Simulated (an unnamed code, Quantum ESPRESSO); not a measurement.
# Quantum ESPRESSO and the unnamed code on the carriers of MgI2 (invented, fluorite type)

Wanted: the same band-edge quantities of MgI2 (invented, fluorite type) from two programs at one cell.

Main program and level: Quantum ESPRESSO 7.5 and the unnamed code; DFT PBE, scalar-relativistic, plane waves, GBRV ultrasoft pseudopotentials, in the first sound run; inputs show where later runs differ.

### 1. The starting structure

The structure is cubic, space group Fm-3m (No. 225). Conventional cell: a = 7.528 Å, b = 7.528 Å, c = 7.528 Å, α = 90.00°, β = 90.00°, γ = 90.00°. Nearest to Mg lie 8 I at 3.26 Å. I has 4 Mg at 3.26 Å nearest. Farther neighbours and most contacts between anions are not listed.

### 2. Ground state, Quantum ESPRESSO

The self-consistent density of the unstrained cell, on which its band runs build.

File scf.in:

```
&control
   calculation = 'scf'
   prefix = 'x'
   outdir = './tmp'
   pseudo_dir = './pseudo'
   tprnfor = .true.
   tstress = .true.
/
&system
   ibrav = 0
   nat = 3
   ntyp = 2
   ecutwfc = 45.0
   ecutrho = 270.0
   occupations = 'fixed'
   nbnd = 14
/
&electrons
   conv_thr = 1.0d-12
   mixing_beta = 0.7
   electron_maxstep = 100
/
ATOMIC_SPECIES
 Mg     24.3050  Mg.upf
 I     126.9045  I.upf
CELL_PARAMETERS angstrom
     0.000000000    3.763821649    3.763821649
     3.763821649    0.000000000    3.763821649
     3.763821649    3.763821649    0.000000000
ATOMIC_POSITIONS crystal
 Mg     0.000000000   0.000000000   0.000000000
 I      0.250000000   0.250000000   0.250000000
 I      0.750000000   0.750000000   0.750000000
K_POINTS automatic
 8 8 8 0 0 0
```

Started as:

```bash
$ OMP_NUM_THREADS=1 mpirun -n 4 pw.x -nk 4 -in scf.in > scf.out
```

Log:

```text
Program PWSCF v.7.5

     This program is part of the open-source Quantum ESPRESSO suite
     for quantum simulation of materials; please cite
         "P. Giannozzi et al., J. Phys.:Condens. Matter 21 395502 (2009);
         "P. Giannozzi et al., J. Phys.:Condens. Matter 29 465901 (2017);
         "P. Giannozzi et al., J. Chem. Phys. 152 154105 (2020);
     in publications or presentations arising from this work. More details at

     Message from routine setup:
     using ibrav=0 with symmetry is DISCOURAGED, use correct ibrav instead

     G-vector sticks info
     --------------------
     sticks:   dense  smooth     PW     G-vecs:    dense   smooth      PW
     Sum        1891    1261    367                53977    29363    4645

     Using Slab Decomposition

     bravais-lattice index     =            0
     lattice parameter (alat)  =      10.0587  a.u.
     unit-cell volume          =     719.6374 (a.u.)^3
     number of atoms/cell      =            3
     number of atomic types    =            2
     number of electrons       =        24.00
     number of Kohn-Sham states=           14
     kinetic-energy cutoff     =      45.0000  Ry
     charge density cutoff     =     270.0000  Ry
     scf convergence threshold =      1.0E-12
     mixing beta               =       0.7000
     number of iterations used =            8  plain     mixing
     Exchange-correlation= SLA  PW   PBE  PBE
                           (   1   4   3   4   0   0   0)

     celldm(1)=  10.058724  celldm(2)=   0.000000  celldm(3)=   0.000000
     celldm(4)=   0.000000  celldm(5)=   0.000000  celldm(6)=   0.000000

     crystal axes: (cart. coord. in units of alat)
               a(1) = (   0.000000   0.707107   0.707107 )
               a(2) = (   0.707107   0.000000   0.707107 )
               a(3) = (   0.707107   0.707107   0.000000 )

     reciprocal axes: (cart. coord. in units 2 pi/alat)
               b(1) = ( -0.707107  0.707107  0.707107 )
               b(2) = (  0.707107 -0.707107  0.707107 )
               b(3) = (  0.707107  0.707107 -0.707107 )

     PseudoPot. # 1 for Mg read from file:
     ./pseudo/Mg.upf
     Pseudo is Ultrasoft, Zval = 10.0
     Using radial grid of  821 points,  7 beta functions with:
                l(1) =   0
                l(2) =   0
                l(3) =   0
                l(4) =   1
                l(5) =   1
                l(6) =   2
                l(7) =   2
     Q(r) pseudized with  8 coefficients,  rinner =    1.200   1.200   1.200
                                                       1.200   1.200

     PseudoPot. # 2 for I  read from file:
     ./pseudo/I.upf
     Pseudo is Ultrasoft + core correction, Zval =  7.0
     Using radial grid of  893 points,  6 beta functions with:
                l(1) =   0
                l(2) =   0
                l(3) =   1
                l(4) =   1
                l(5) =   2
                l(6) =   2
     Q(r) pseudized with  8 coefficients,  rinner =    1.500   1.500   1.500
                                                       1.500   1.500

     atomic species   valence    mass     pseudopotential
     Mg               10.00    24.30500     Mg( 1.00)
     I                 7.00   126.90450     I ( 1.00)

     48 Sym. Ops., with inversion, found

   Cartesian axes

     site n.     atom                  positions (alat units)
         1        Mg     tau(   1) = (   0.0000000   0.0000000   0.0000000  )
         2        I      tau(   2) = (   0.3535534   0.3535534   0.3535534  )
         3        I      tau(   3) = (   1.0606602   1.0606602   1.0606602  )

     number of k points=    29
                       cart. coord. in units 2pi/alat
        k(    1) = (   0.0000000   0.0000000   0.0000000), wk =   0.0039062
        k(    2) = (   0.0883883   0.0883883  -0.0883883), wk =   0.0312500
        k(    3) = (   0.1767767   0.1767767  -0.1767767), wk =   0.0312500
        k(    4) = (   0.2651650   0.2651650  -0.2651650), wk =   0.0312500
        k(    5) = (  -0.3535534  -0.3535534   0.3535534), wk =   0.0156250
        k(    6) = (   0.1767767   0.0000000   0.0000000), wk =   0.0234375
        k(    7) = (   0.2651650   0.0883883  -0.0883883), wk =   0.0937500
        k(    8) = (   0.3535534   0.1767767  -0.1767767), wk =   0.0937500
        k(    9) = (  -0.2651650  -0.4419417   0.4419417), wk =   0.0937500
        k(   10) = (  -0.1767767  -0.3535534   0.3535534), wk =   0.0937500
        k(   11) = (  -0.0883883  -0.2651650   0.2651650), wk =   0.0937500
        k(   12) = (   0.0000000  -0.1767767   0.1767767), wk =   0.0468750
        k(   13) = (   0.3535534   0.0000000   0.0000000), wk =   0.0234375
        k(   14) = (   0.4419417   0.0883883  -0.0883883), wk =   0.0937500
        k(   15) = (  -0.1767767  -0.5303301   0.5303301), wk =   0.0937500
        k(   16) = (  -0.0883883  -0.4419417   0.4419417), wk =   0.0937500
[...]
k(   22) = (   0.3535534   0.1767767   0.0000000), wk =   0.0937500
        k(   23) = (  -0.2651650  -0.4419417   0.6187184), wk =   0.1875000
        k(   24) = (  -0.1767767  -0.3535534   0.5303301), wk =   0.0937500
        k(   25) = (  -0.1767767  -0.5303301   0.7071068), wk =   0.0937500
        k(   26) = (  -0.0883883  -0.4419417   0.6187184), wk =   0.1875000
        k(   27) = (   0.0000000  -0.3535534   0.5303301), wk =   0.0937500
        k(   28) = (  -0.7071068   0.1767767  -0.0000000), wk =   0.0468750
        k(   29) = (  -0.7071068   0.3535534   0.0000000), wk =   0.0234375

     Dense  grid:    53977 G-vectors     FFT dimensions: (  54,  54,  54)

     Smooth grid:    29363 G-vectors     FFT dimensions: (  45,  45,  45)

     Check: negative core charge=   -0.000002

     Initial potential from superposition of free atoms

     starting charge      23.6996, renormalised to      24.0000
     Starting wfcs are   13 randomized atomic wfcs +    1 random wfcs

     per-process dynamical memory:    44.8 Mb

     Self-consistent Calculation

     iteration #  1     ecut=    45.00 Ry     beta= 0.70
     Davidson diagonalization with overlap
     ethr =  1.00E-02,  avg # of iterations =  4.4

     Threshold (ethr) on eigenvalues was too large:
     Diagonalizing with lowered threshold

     Davidson diagonalization with overlap
     ethr =  5.85E-04,  avg # of iterations =  1.4

     total energy              =    -256.72502254 Ry
     estimated scf accuracy    <       0.13660667 Ry

     iteration #  2     ecut=    45.00 Ry     beta= 0.70
     Davidson diagonalization with overlap
     ethr =  5.69E-04,  avg # of iterations =  2.2

     total energy              =    -256.76061149 Ry
[...]
Davidson diagonalization with overlap
     ethr =  2.19E-06,  avg # of iterations =  6.6

     total energy              =    -256.76388397 Ry
     estimated scf accuracy    <       0.00000850 Ry

     iteration #  5     ecut=    45.00 Ry     beta= 0.70
     Davidson diagonalization with overlap
     ethr =  3.54E-08,  avg # of iterations =  4.7

     total energy              =    -256.76389331 Ry
     estimated scf accuracy    <       0.00000043 Ry

     iteration #  6     ecut=    45.00 Ry     beta= 0.70
     Davidson diagonalization with overlap
     ethr =  1.78E-09,  avg # of iterations =  2.3

     total energy              =    -256.76389341 Ry
     estimated scf accuracy    <       0.00000005 Ry

     iteration #  7     ecut=    45.00 Ry     beta= 0.70
     Davidson diagonalization with overlap
     ethr =  1.90E-10,  avg # of iterations =  2.5

     total energy              =    -256.76389343 Ry
     estimated scf accuracy    <          9.3E-10 Ry

     iteration #  8     ecut=    45.00 Ry     beta= 0.70
     Davidson diagonalization with overlap
     ethr =  3.88E-12,  avg # of iterations =  4.7

     total energy              =    -256.76389343 Ry
     estimated scf accuracy    <          2.5E-11 Ry

     iteration #  9     ecut=    45.00 Ry     beta= 0.70
     Davidson diagonalization with overlap
     ethr =  1.06E-13,  avg # of iterations =  4.3

     total energy              =    -256.76389343 Ry
     estimated scf accuracy    <          1.6E-11 Ry

     iteration # 10     ecut=    45.00 Ry     beta= 0.70
     Davidson diagonalization with overlap
     ethr =  1.00E-13,  avg # of iterations =  2.0

     End of self-consistent calculation

          k = 0.0000 0.0000 0.0000 (  3695 PWs)   bands (ev):

   -73.1980 -39.9506 -39.9506 -39.9506  -8.8039  -7.2694   1.1712   1.1712
     1.1712   3.0020   3.0020   3.0020   4.6833   7.2338

          k = 0.0884 0.0884-0.0884 (  3677 PWs)   bands (ev):

   -73.1980 -39.9506 -39.9506 -39.9506  -8.7485  -7.3306   1.1379   1.1979
     1.1979   2.5533   2.8607   2.8607   5.2560   7.3611

          k = 0.1768 0.1768-0.1768 (  3660 PWs)   bands (ev):

   -73.1980 -39.9506 -39.9506 -39.9506  -8.5892  -7.5036   1.0156   1.2865
     1.2865   1.9754   2.5186   2.5186   6.0417   7.8972

          k = 0.2652 0.2652-0.2652 (  3681 PWs)   bands (ev):

   -73.1980 -39.9506 -39.9506 -39.9506  -8.3471  -7.7593   0.8259   1.4509
     1.4509   1.6711   2.1266   2.1266   6.5408   8.6399

          k =-0.3536-0.3536 0.3536 (  3648 PWs)   bands (ev):

   -73.1980 -39.9506 -39.9506 -39.9506  -8.0630  -8.0490   0.7321   1.5889
     1.6231   1.6231   1.8662   1.8662   6.7501   9.1831

          k = 0.1768 0.0000 0.0000 (  3675 PWs)   bands (ev):

   -73.1980 -39.9506 -39.9506 -39.9506  -8.7316  -7.3464   1.0283   1.0283
     1.5072   2.0478   3.0896   3.0896   5.2308   7.0867

          k = 0.2652 0.0884-0.0884 (  3667 PWs)   bands (ev):

   -73.1980 -39.9506 -39.9506 -39.9506  -8.6120  -7.4699   0.8658   0.9511
     1.4242   1.8318   2.9081   3.0239   5.6955   7.3596

          k = 0.3536 0.1768-0.1768 (  3676 PWs)   bands (ev):

   -73.1980 -39.9506 -39.9506 -39.9506  -8.4063  -7.6819   0.5806   0.9941
     1.1168   2.1306   2.5278   2.7436   6.1718   8.1648

          k =-0.2652-0.4419 0.4419 (  3676 PWs)   bands (ev):

   -73.1980 -39.9506 -39.9506 -39.9506  -8.1445  -7.9488   0.3585   1.0554
     1.1737   2.0462   2.3851   2.5570   6.5336   8.9384

          k =-0.1768-0.3536 0.3536 (  3688 PWs)   bands (ev):

   -73.1980 -39.9506 -39.9506 -39.9506  -8.2289  -7.8653   0.3576   1.1500
     1.4880   1.7533   2.0355   2.8731   6.5179   8.6705

          k =-0.0884-0.2652 0.2652 (  3667 PWs)   bands (ev):

   -73.1980 -39.9506 -39.9506 -39.9506  -8.4783  -7.6124   0.5551   1.3956
     1.5593   1.6950   1.9446   3.1389   6.1491   7.9497

          k = 0.0000-0.1768 0.1768 (  3681 PWs)   bands (ev):

   -73.1980 -39.9506 -39.9506 -39.9506  -8.6601  -7.4244   0.8522   1.3076
     1.4297   1.9770   2.4240   3.1738   5.6709   7.5327

          k = 0.3536 0.0000 0.0000 (  3655 PWs)   bands (ev):

   -73.1980 -39.9506 -39.9506 -39.9506  -8.5447  -7.5200   0.6811   0.7323
     0.7323   2.4037   3.2965   3.2965   5.4417   7.2559

          k = 0.4419 0.0884-0.0884 (  3659 PWs)   bands (ev):

   -73.1980 -39.9506 -39.9506 -39.9506  -8.4000  -7.6506   0.1262   0.6510
     0.6594   2.8977   3.1694   3.2580   5.5798   7.8238

          k =-0.1768-0.5303 0.5303 (  3659 PWs)   bands (ev):

   -73.1980 -39.9506 -39.9506 -39.9506  -8.2031  -7.8447  -0.1769   0.6457
     0.7485   2.7471   2.9838   3.3312   5.9557   8.6990

          k =-0.0884-0.4419 0.4419 (  3668 PWs)   bands (ev):

   -73.1980 -39.9506 -39.9506 -39.9506  -8.0725  -7.9858  -0.1919   0.7582
     1.0026   2.3055   2.5900   3.5817   6.2973   8.9729

          k = 0.0000-0.3536 0.3536 (  3669 PWs)   bands (ev):

[...]
k = 0.5303-0.0000 0.0000 (  3671 PWs)   bands (ev):

[...]
k =-0.0884-0.6187 0.6187 (  3664 PWs)   bands (ev):

[...]
k = 0.0000-0.5303 0.5303 (  3660 PWs)   bands (ev):

[...]
k =-0.7071 0.0000 0.0000 (  3692 PWs)   bands (ev):

[...]
k = 0.3536 0.1768 0.0000 (  3654 PWs)   bands (ev):

   -73.1980 -39.9506 -39.9506 -39.9506  -8.4752  -7.6001   0.4445   0.8987
[...]
k =-0.2652-0.4419 0.6187 (  3662 PWs)   bands (ev):

   -73.1980 -39.9506 -39.9506 -39.9506  -8.2712  -7.7969   0.0785   0.6175
[...]
k =-0.1768-0.3536 0.5303 (  3656 PWs)   bands (ev):

   -73.1980 -39.9506 -39.9506 -39.9506  -8.0361  -8.0290  -0.0581   0.5271
[...]
k =-0.1768-0.5303 0.7071 (  3683 PWs)   bands (ev):

   -73.1980 -39.9506 -39.9506 -39.9506  -8.2695  -7.7608  -0.2717   0.3646
     0.8322   2.7864   3.3991   3.5961   5.6365   8.3045

          k =-0.0884-0.4419 0.6187 (  3670 PWs)   bands (ev):

   -73.1980 -39.9506 -39.9506 -39.9506  -8.1089  -7.9174  -0.4280   0.2448
     1.1392   2.2811   3.5150   3.7555   5.9452   8.6203

          k = 0.0000-0.3536 0.5303 (  3665 PWs)   bands (ev):

   -73.1980 -39.9506 -39.9506 -39.9506  -8.0977  -7.9444  -0.3046   0.3281
     1.5483   1.7711   3.1934   3.7617   6.1590   8.5105

          k =-0.7071 0.1768-0.0000 (  3688 PWs)   bands (ev):

   -73.1980 -39.9506 -39.9506 -39.9506  -8.1767  -7.8237  -0.6168   0.2456
     0.7413   2.9120   3.6634   4.0228   5.5303   8.7275

          k =-0.7071 0.3536 0.0000 (  3676 PWs)   bands (ev):

   -73.1980 -39.9506 -39.9506 -39.9506  -8.0085  -8.0085  -0.5073   0.0751
     1.6908   1.6908   3.7696   3.9035   6.0048   8.2828

     highest occupied, lowest unoccupied level (ev):     4.0955    4.6833

!    total energy              =    -256.76389343 Ry
     estimated scf accuracy    <          3.3E-13 Ry

     The total energy is the sum of the following terms:
     one-electron contribution =    -118.90783017 Ry
     hartree contribution      =      62.96047859 Ry
     xc contribution           =    -113.70775170 Ry
     ewald contribution        =     -87.10879015 Ry

     convergence has been achieved in  10 iterations

     Forces acting on atoms (cartesian axes, Ry/au):

     atom    1 type  1   force =     0.00000000   -0.00000000   -0.00000000
     atom    2 type  2   force =    -0.00000000    0.00000000    0.00000000
     atom    3 type  2   force =     0.00000000   -0.00000000   -0.00000000

     Total force =     0.000000     Total SCF correction =     0.000000

     Computing stress (Cartesian axis) and pressure

          total   stress  (Ry/bohr**3)                   (kbar)     P=        0.04
   0.00000027   0.00000000   0.00000000            0.04        0.00        0.00
   0.00000000   0.00000027   0.00000000            0.00        0.04        0.00
   0.00000000   0.00000000   0.00000027            0.00        0.00        0.04

     Writing all to output data dir ./tmp/x.save/ :
     XML data file, charge density, pseudopotentials, collected wavefunctions

   JOB DONE.
```

Elapsed: 16 s, on 4 MPI ranks of Arm Neoverse V1, shared host; peak memory 0.13 GiB; 63 s of CPU time.

Numbers from this step:

* free energy: -3493.4507 eV
* energy per atom: -1164.4836 eV
* volume per atom: 35.55 Å³
* pressure: 0.004 GPa
* gap on the ground-state mesh: 0.5878 eV

At this level the gap is 0.59 eV on the k-mesh of the self-consistent run, which can miss the band edges.

[end of part 1 of 4]

[Launcher and loader lines and one remark on files are left out of these logs.]

[Logs are printed without paths, hosts, clocks, repeated set-up lines and the standing remarks that a program may print on its own settings, such as how far it seeks lower states.]

[Hosts, paths, dates, database ids (printed as entryN), source tags and the programs' standing remarks are cut or masked in the printed files.]
